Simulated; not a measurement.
# Be(0001) + 1 ML H (top) / vacuum / Be(0001) under bias, part 2 of 2

How does Be(0001) + 1 ML H (top) / vacuum / Be(0001) conduct as the bias rises, and where does the voltage fall?

unnamed code; plane-wave DFT, PBE, PAW files; relaxation of a short slab with its outermost layers held (the session's first sound run).

So far. Step 2 (Relaxation of a short slab): The largest force component on a free atom ends at 0.0035 eV/Å, under the tolerance of 0.03, after 4 steps.

## 3. Under bias

Bulk layers are now laid under and over the relaxed middle, so that the leads repeat exactly. The density is solved on a 10×10 mesh with one point along the slab's normal, since vacuum closes the cell; the transmission takes a finer 22×22 mesh, because tunnelling weighs small parts of the zone. The current is taken at 300 K, and the energy step of 0.036 eV resolves that Fermi function; the density is filled with the wider smearing of 0.1 eV, which the coarser mesh needs. The outer part of each lead acts as a reservoir. Both signs of the bias are run because the two electrodes differ.

This step: plane-wave DFT, PBE, PAW files; density and current solved under bias between two reservoirs (Landauer), middle relaxed in a short slab, bulk layers laid on.

System of this step: Be(0001) + 1 ML H (top) / vacuum / Be(0001). The cell holds 28 atoms: 27 Be and 1 H. Its edges and angles: a = 2.287 Å, b = 2.287 Å, c = 65.293 Å, α = 90.0°, β = 90.0°, γ = 120.0°. It derives from Be. Regions: left lead, 15 atoms (14 Be and 1 H); right lead, 13 atoms (13 Be). Vacuum lies along c.

Contents of input.yaml:

```yaml
crystal:
  lattice:
    - [2.2866, 0.0, 0.0]
    - [-1.1433, 1.9802536883, 0.0]
    - [0.0, 0.0, 65.2929457734]
  atoms:
    - { symbol: Be, position: [0.3333333333, 0.6666666667, 0.1072091314] }
    - { symbol: Be, position: [0.0, 0.0, 0.1346493085] }
    - { symbol: Be, position: [0.3333333333, 0.6666666667, 0.1620894857] }
    - { symbol: Be, position: [0.0, 0.0, 0.1895296629] }
    - { symbol: Be, position: [0.3333333333, 0.6666666667, 0.21696984] }
    - { symbol: Be, position: [0.0, 0.0, 0.2444100172] }
    - { symbol: Be, position: [0.3333333333, 0.6666666667, 0.2718501944] }
    - { symbol: Be, position: [0.0, 0.0, 0.2992903715] }
    - { symbol: Be, position: [0.3333333333, 0.6666666667, 0.3267305487] }
    - { symbol: Be, position: [0.0, 0.0, 0.3541707259] }
    - { symbol: Be, position: [0.3333333333, 0.6666666667, 0.3816109031] }
    - { symbol: Be, position: [0.0, 0.0, 0.4090510802] }
    - { symbol: Be, position: [0.3333333333, 0.6666666667, 0.4365998094] }
    - { symbol: Be, position: [0.0, 0.0, 0.4634012758] }
    - { symbol: H, position: [0.0, 0.0, 0.4843614023] }
    - { symbol: Be, position: [0.0, 0.0, 0.5626490577] }
    - { symbol: Be, position: [0.3333333333, 0.6666666667, 0.5909489198] }
    - { symbol: Be, position: [0.0, 0.0, 0.6183890969] }
    - { symbol: Be, position: [0.3333333333, 0.6666666667, 0.6458292741] }
    - { symbol: Be, position: [0.0, 0.0, 0.6732694513] }
    - { symbol: Be, position: [0.3333333333, 0.6666666667, 0.7007096285] }
    - { symbol: Be, position: [0.0, 0.0, 0.7281498056] }
    - { symbol: Be, position: [0.3333333333, 0.6666666667, 0.7555899828] }
    - { symbol: Be, position: [0.0, 0.0, 0.78303016] }
    - { symbol: Be, position: [0.3333333333, 0.6666666667, 0.8104703371] }
    - { symbol: Be, position: [0.0, 0.0, 0.8379105143] }
    - { symbol: Be, position: [0.3333333333, 0.6666666667, 0.8653506915] }
    - { symbol: Be, position: [0.0, 0.0, 0.8927908686] }
kpoints:
  mp_grid: { grid: [10, 10, 1] }
hamiltonian:
  xc: pbe
scf:
  occupations: { method: fermi_dirac, width: 0.1 }
  max_iter: 80
output:
  current_voltage:
    leads: [[4, 6], [22, 24]]
    bias: [0.5, -0.5, 1.0, -1.0]
    kmesh: [22, 22]
    de: 0.036
    electrode_ends: [14, 15]
  write_potential: true
  write_density: true
  volumetric_format: npy
  elf: true
```

Run with:

```sh
> dft run input.yaml --threads 8 --pin off --max-ram 14336MiB --backend cpu --events-out ev --progress --plain --runs-dir out
```

Numbers of over 12 decimals in the logs are rounded to 6 here.

Log:

```text
[...]
Crystal: 28 atoms, lattice volume = 295.650 Å³
Basis set: ecut = 420 eV, 5751 PW (Γ)
Bands: 56, of which v1, the nominal top of the filled ones, is band 28 counted from 1 (27 counted from 0)
Symmetry: 6 space group operations
[...]
k-points: 14 of 100 (time reversal used)
[...]
SCF iter   1: F=—  HF=-2517.489960 eV  |F-HF|=—  |Δ(HF+E_count)|=         —  Δρ=3.65e-3  dr2=4.97e0  ethr=1.77e-3  ⟨swp⟩=9.7  Hψ=5685  notcnv=0  defer=159
[...]
SCF iter   9: F=-2517.432779 eV  HF=-2517.432779 eV  |F-HF|=3.19e-8  |Δ(HF+E_count)|=   4.77e-9  Δρ=1.82e-6  dr2=3.96e-8  ethr=1.82e-10  ⟨swp⟩=20.5  Hψ=5060  notcnv=0
SCF 1 converged in 9 iterations: F = -2517.432779 eV  dr2 = 3.96e-8
[...]
bias +0 V, iteration  1: dr2 9.52e-2 eV, mean Fermi level 4.3243 eV
bias +0 V, iteration  2: dr2 1.03e-3 eV, mean Fermi level 4.3255 eV
bias +0 V, iteration  3: dr2 9.84e-5 eV, mean Fermi level 4.3260 eV
bias +0 V, iteration  4: dr2 1.90e-6 eV, mean Fermi level 4.3260 eV
bias +0 V, iteration  5: dr2 2.03e-7 eV, mean Fermi level 4.3260 eV
bias +0 V, iteration  6: dr2 6.02e-8 eV, mean Fermi level 4.3260 eV
bias +0.5 V, iteration  1: dr2 4.61e1 eV, mean Fermi level 4.3402 eV
bias +0.5 V, iteration  2: dr2 5.68e0 eV, mean Fermi level 4.3238 eV
bias +0.5 V, iteration  3: dr2 3.67e-2 eV, mean Fermi level 4.3108 eV
bias +0.5 V, iteration  4: dr2 1.02e-2 eV, mean Fermi level 4.3155 eV
bias +0.5 V, iteration  5: dr2 2.02e-3 eV, mean Fermi level 4.3165 eV
bias +0.5 V, iteration  6: dr2 1.82e-4 eV, mean Fermi level 4.3168 eV
bias +0.5 V, iteration  7: dr2 4.00e-6 eV, mean Fermi level 4.3168 eV
bias +0.5 V, iteration  8: dr2 3.58e-6 eV, mean Fermi level 4.3168 eV
bias +0.5 V, iteration  9: dr2 2.17e-7 eV, mean Fermi level 4.3167 eV
bias +0.5 V, iteration 10: dr2 2.12e-8 eV, mean Fermi level 4.3167 eV
bias -0.5 V, iteration  1: dr2 4.78e-4 eV, mean Fermi level 4.3346 eV
bias -0.5 V, iteration  2: dr2 4.37e-4 eV, mean Fermi level 4.3335 eV
bias -0.5 V, iteration  3: dr2 3.42e-5 eV, mean Fermi level 4.3337 eV
bias -0.5 V, iteration  4: dr2 1.55e-5 eV, mean Fermi level 4.3336 eV
bias -0.5 V, iteration  5: dr2 2.44e-6 eV, mean Fermi level 4.3336 eV
bias -0.5 V, iteration  6: dr2 3.75e-7 eV, mean Fermi level 4.3336 eV
bias -0.5 V, iteration  7: dr2 2.29e-8 eV, mean Fermi level 4.3336 eV
bias +1 V, iteration  1: dr2 1.86e-3 eV, mean Fermi level 4.3093 eV
bias +1 V, iteration  2: dr2 9.58e-4 eV, mean Fermi level 4.3085 eV
bias +1 V, iteration  3: dr2 2.85e-4 eV, mean Fermi level 4.3084 eV
bias +1 V, iteration  4: dr2 1.54e-4 eV, mean Fermi level 4.3078 eV
bias +1 V, iteration  5: dr2 1.64e-5 eV, mean Fermi level 4.3075 eV
bias +1 V, iteration  6: dr2 1.77e-5 eV, mean Fermi level 4.3074 eV
bias +1 V, iteration  7: dr2 5.15e-7 eV, mean Fermi level 4.3074 eV
bias +1 V, iteration  8: dr2 6.79e-8 eV, mean Fermi level 4.3074 eV
bias -1 V, iteration  1: dr2 1.76e-3 eV, mean Fermi level 4.3432 eV
bias -1 V, iteration  2: dr2 2.81e-4 eV, mean Fermi level 4.3426 eV
bias -1 V, iteration  3: dr2 8.31e-5 eV, mean Fermi level 4.3424 eV
bias -1 V, iteration  4: dr2 4.96e-6 eV, mean Fermi level 4.3423 eV
bias -1 V, iteration  5: dr2 4.80e-7 eV, mean Fermi level 4.3422 eV
bias -1 V, iteration  6: dr2 3.29e-7 eV, mean Fermi level 4.3422 eV
bias -1 V, iteration  7: dr2 4.32e-8 eV, mean Fermi level 4.3422 eV
transmission: 190 of 1872 steps passed
transmission: 386 of 1872 steps passed
[...]
transmission: 1872 of 1872 steps passed
WARN: The output density's exchange-correlation potential varies sharply where the density is thin. Do not read a vacuum level from v_tot or v_xc, or from such a field of the output density. On a cell that repeats whose density bears no net charge and no dipole along the vacuum's axis use v_es (v_loc + v_h of the components); under efield.dipole_correction with no amplitude use v_es + v_field, which holds any externa [...]
SCF converged after 9 iterations
Free energy (F): -2517.432779 eV
[...]
Internal energy: -2517.258431 eV  (E = F + TS)
E sigma→0 (E₀):  -2517.345605 eV
Entropy (-TS):   -0.174348 eV (-6.227 meV/atom)
Fermi energy:    4.317623 eV
[...]
--- Band table (eV; the first three rows and the last of 14) ---
  k-point 0: bands = [... 24 lower, -0.2611, -0.0412, 1.6994, 1.7431, 1.7575, 5.8460, 5.9902, 6.5069, ... 24 higher]
  k-point 1: bands = [... 24 lower, 0.0844, 0.3146, 2.0227, 2.0709, 2.0837, 5.9479, 6.0969, 6.6437, ... 24 higher]
  k-point 2: bands = [... 24 lower, 1.1006, 1.3679, 2.9645, 3.0367, 3.0393, 6.1598, 6.3393, 6.9498, ... 24 higher]
  k-point 13: bands = [... 24 lower, 4.0967, 4.1764, 4.1770, 4.2114, 4.3465, 4.3666, 4.5095, 4.5172, ... 24 higher]
--- Current–voltage curve ---
  leads      : [4, 6] from 7.00 to 28.51 and [22, 24] from 38.58 to 58.29 Å, reservoirs outside 20.69 and 45.75
  electrodes : end at 31.63 and 36.74 Å
  density    : 76 bands, filled at a thermal energy of 1.000e-1 eV; current at 300 K
  bias (V)   current (A)   every other point   every other energy   edges, levels   drop (V)   electrons moved   misfit (meV)   iterations
        +0      0.0000e0            0.0000e0             0.0000e0        0.0000e0     +0.000            0.00e0           83.2   6
      +0.5    6.8230e-10          7.0468e-10           6.8223e-10      1.9870e-13     +0.496           3.78e-3           81.4   10
      -0.5   -4.3031e-10         -3.9199e-10          -4.3022e-10      3.3899e-14     -0.497          -3.78e-3           83.4   7
        +1     1.5311e-9           1.4084e-9            1.5310e-9      4.6193e-14     +0.992           7.54e-3           79.7   8
        -1   -6.3956e-10         -5.4848e-10          -6.3946e-10      1.5699e-13     -0.994          -7.57e-3           83.6   7
  At 0 V the conductance is 1.5750e-9 S, 3.4784e10 S/m².
```

It took 80 s on 8 threads of Arm Neoverse V1, shared host; peak memory 1.3 GiB; 9 min of CPU time.

Numbers from this step:

```yaml
free_energy: -2517.4328 eV
energy_at_zero_smearing: -2517.3456 eV
fermi_energy: 4.318 eV
conductance_at_0_v: 3.48e10 S/m²
conductance_at_0_v_per_cell: 2.03e-5 G₀
current_at_0p5_v: 6.82e-10 A
voltage_drop_at_0p5_v: 0.4959 V
current_at_minus_0p5_v: -4.30e-10 A
voltage_drop_at_minus_0p5_v: -0.4968 V
current_at_1_v: 1.53e-9 A
voltage_drop_at_1_v: 0.9918 V
current_at_minus_1_v: -6.40e-10 A
voltage_drop_at_minus_1_v: -0.9938 V
cell_area: 4.528 Å²
i_v_at_the_lowest_positive_bias_per_cell: 1.76e-5 G₀
```

Cell area 4.528 Å². Current through one cell, I against bias:

```tsv
bias (V)	current through one cell, I (nA)
-1.000	-0.640
-0.500	-0.430
0.000	0
0.500	0.682
1.000	1.53
```

Curves for up to five of the biases; the window between the two Fermi levels is ±V/2. The transmission per spin, zone mean by energy, zero at the mean Fermi level; read off at these points:

```tsv
energy (eV)	0 V	0.5 V	-0.5 V	1 V	-1 V
-0.792	-	-	-	3.6e-5	1.7e-5
-0.684	-	-	-	3.9e-5	1.5e-5
-0.576	-	-	-	3.3e-5	1.4e-5
-0.468	-	3.3e-5	1.9e-5	2.8e-5	1.3e-5
-0.324	-	3.0e-5	1.8e-5	1.8e-5	9.6e-6
-0.216	2.6e-5	2.5e-5	1.6e-5	1.8e-5	8.2e-6
-0.180	2.6e-5	2.4e-5	1.5e-5	1.8e-5	8.0e-6
-0.108	2.4e-5	2.5e-5	1.3e-5	1.6e-5	7.2e-6
0.000	2.0e-5	1.5e-5	1.0e-5	1.5e-5	5.4e-6
0.108	1.9e-5	1.4e-5	9.4e-6	3.0e-5	6.8e-6
0.216	1.2e-5	1.2e-5	7.3e-6	2.0e-5	7.3e-6
0.324	-	1.7e-5	5.0e-6	1.3e-5	6.5e-6
0.468	-	8.7e-6	3.2e-6	2.1e-5	1.0e-5
0.576	-	-	-	1.8e-5	9.6e-6
0.684	-	-	-	1.2e-5	8.1e-6
0.792	-	-	-	7.9e-6	4.1e-6
```

Open channels of the leads at 0 V, zone mean against energy, zero at the Fermi level:

```tsv
energy (eV)	channels left	channels right
-0.288	0.248	0.223
-0.252	0.248	0.223
-0.216	0.223	0.223
-0.180	0.223	0.223
-0.144	0.223	0.198
-0.108	0.198	0.198
-0.072	0.198	0.198
-0.036	0.198	0.186
0.000	0.186	0.186
0.036	0.186	0.186
0.072	0.186	0.186
0.108	0.186	0.161
0.144	0.161	0.161
0.180	0.161	0.136
0.216	0.136	0.136
0.252	0.136	0.136
0.288	0.136	0.136
```

Hartree potential energy less that at 0 V, planar mean against z:

```tsv
z (Å)	0.5 V (eV)	-0.5 V (eV)	1 V (eV)	-1 V (eV)
2.5	0.105	-0.100	0.207	-0.209
5.0	0.212	-0.207	0.422	-0.423
7.5	0.240	-0.241	0.480	-0.480
10.0	0.241	-0.244	0.481	-0.485
12.5	0.241	-0.244	0.482	-0.488
15.0	0.241	-0.243	0.481	-0.485
17.5	0.240	-0.236	0.480	-0.472
20.0	0.240	-0.238	0.480	-0.475
22.5	0.240	-0.241	0.481	-0.481
25.0	0.240	-0.242	0.481	-0.482
27.5	0.240	-0.242	0.481	-0.483
30.0	0.241	-0.242	0.481	-0.484
32.5	0.170	-0.171	0.342	-0.340
35.0	-0.184	0.184	-0.367	0.370
37.5	-0.258	0.257	-0.517	0.514
40.0	-0.260	0.258	-0.520	0.517
42.5	-0.259	0.258	-0.518	0.517
45.0	-0.257	0.258	-0.514	0.516
47.5	-0.252	0.257	-0.503	0.514
50.0	-0.256	0.258	-0.512	0.516
52.5	-0.261	0.258	-0.522	0.516
55.0	-0.260	0.257	-0.521	0.516
57.5	-0.258	0.257	-0.516	0.515
60.0	-0.239	0.238	-0.475	0.476
62.5	-0.132	0.135	-0.264	0.266
65.0	-0.0202	0.0237	-0.0417	0.0416
```

Valence density in the ca plane at fractional y = 1.000, with atoms of Be and H within 0.2 Å of it. It is the smooth field of the valence electrons, not physical close to the nuclei.

Values in units of 1e-1 e/Å³, 5 rows by 16 columns, each cell a mean:
```
2.0 2.7 2.8 2.3 2.3 2.7 2.8 2.1 6.3 2.1 0.1 0.0 0.4 1.5 2.1 2.7
2.5 2.5 2.6 2.5 2.5 2.5 2.6 2.3 2.2 0.7 0.0 0.0 0.4 2.0 2.4 2.5
2.5 2.5 2.4 2.5 2.5 2.4 2.6 2.2 1.5 0.4 0.0 0.0 0.4 2.0 2.4 2.4
2.4 2.6 2.7 2.5 2.5 2.6 2.7 2.3 3.4 1.1 0.0 0.0 0.4 1.9 2.4 2.6
1.6 2.7 2.8 2.1 2.1 2.8 2.8 1.8 8.8 2.9 0.1 0.0 0.4 1.2 2.0 2.7
```
Columns run along c (16.0 Å, from fractional 0.35 to 0.60 of the cell), rows up along a (2.3 Å). Atoms in or near the plane, at fractional coordinates: Be at (0.35, 0.00), Be at (0.41, 0.00), Be at (0.46, 0.00), H at (0.48, 0.00), Be at (0.56, 0.00).

Electrostatic potential energy in the ca plane at fractional y = 1.000, with atoms of Be and H within 0.2 Å of it. With pseudopotentials it is smooth inside the atoms' cores, unlike the true potential.

Ten even steps from '0' (-41 eV) to '9' (10 eV), each cell a mean:
```
10378888841048888873026627999999999861037888
43688888864368888885357889999999999974368888
77888778887788877888789999999999999988788877
88888667888888766888889999999999999998888866
87888767888788767888889999999999999988888876
65788778875578877887568999999999999986578887
21478888851158888873126748999999999862147888
00278888840048888872015406999999999850027888
```
Columns run along c (16.0 Å, from fractional 0.35 to 0.60 of the cell; values clipped at the 3rd and 97th percentile), rows up along a (2.3 Å). Atoms in or near the plane, at fractional coordinates: Be at (0.35, 0.00), Be at (0.41, 0.00), Be at (0.46, 0.00), H at (0.48, 0.00), Be at (0.56, 0.00).

ELF in the ca plane at fractional y = 1.000, with atoms of Be and H within 0.2 Å of it. It is the smooth field of the valence electrons, not physical close to the nuclei.

Ten even steps from '0' (0.01 × 1e-1) to '9' (9.97 × 1e-1), each cell a mean:
```
00157777620026776651018999961000012320014677
21356666641146666663127999730000013442135666
54555445554456534565434553100000024666655544
66654224565565422566543210000000024677765532
55555334555555433566434432100000024677655543
32456556643356655664226887510000023554345555
00256777630036776651018999951000013320014677
00157777620026777650018999971000012310004677
```
Columns run along c (16.0 Å, from fractional 0.35 to 0.60 of the cell), rows up along a (2.3 Å). Atoms in or near the plane, at fractional coordinates: Be at (0.35, 0.00), Be at (0.41, 0.00), Be at (0.46, 0.00), H at (0.48, 0.00), Be at (0.56, 0.00).

The biased cycles converged, and the potential of a lead differs from one period to the next by at most 84 meV, more than the few hundredths of an eV wanted.

By hand: at 1 V the transmission averages 2.0e-5 per spin between −V/2 and V/2, so I ≈ G0 T V = 7.748×10⁻⁵ S × 2.0e-5 × 1 V = 1.5e-9 A, against 1.5e-9 A from the program's sum.

## 4. Slope of the curve

This step: plane-wave DFT, PBE, PAW files; density and current solved under bias between two reservoirs (Landauer), differences of the sweep.

Table of dI/dV by differences by bias:

```tsv
bias (V)	dI/dV by differences (G0 a cell)
-0.750	5.4e-6
-0.250	1.1e-5
0.250	1.8e-5
0.750	2.2e-5
```

Rectification, by row:

```tsv
|V| (V)	I(+V) / |I(-V)|
0.5	1.586
1	2.394
```

## 5. Outcome

| Property | Result |
| --- | --- |
| conductance at 0 V | 3.5e10 S/m² |
| current density at -1 V | -1.41e10 A/m² |
| current density at -0.5 V | -9.50e9 A/m² |
| current density at 0.5 V | 1.51e10 A/m² |
| current density at 1 V | 3.38e10 A/m² |
| voltage drop at 1 V | 0.992 V |

The junction passes 3.4e10 A/m² at 1 V and has a conductance of 3.5e10 S/m² at 0 V. With 2.0e-5 G0 per surface cell the junction is in the tunnelling regime. 99.2 % of the bias falls between the cuts in the two leads at 1 V, the rest at the reservoirs. From 0.5 to 1 V in size, I/V changes by a factor of 1.1 on the positive branch (near linear) and 0.74 on the negative one (sublinear). At ±1 V the current is 2.4 times larger when the lower lead has the higher Fermi level, and the half mesh gives the same sense (2.6). The leads' potential fails to repeat by up to 84 meV, more than the few hundredths of an eV wanted. On every other k-point the current differs by up to 14 % (at -1 V), so the mesh isn't converged. After relaxation the H layer stands 1.4 Å over the lower face and 5.1 Å under the upper one. A full monolayer in a 1×1 cell is an idealisation; many of these adsorbates order at lower coverage.

[Logs are printed without paths, hosts, clocks, repeated set-up lines and the standing remarks that a program may print on its own settings, such as how far it seeks lower states.]

[Hosts, paths, dates, database ids (printed as entryN), source tags and the programs' standing remarks are cut or masked in the printed files.]
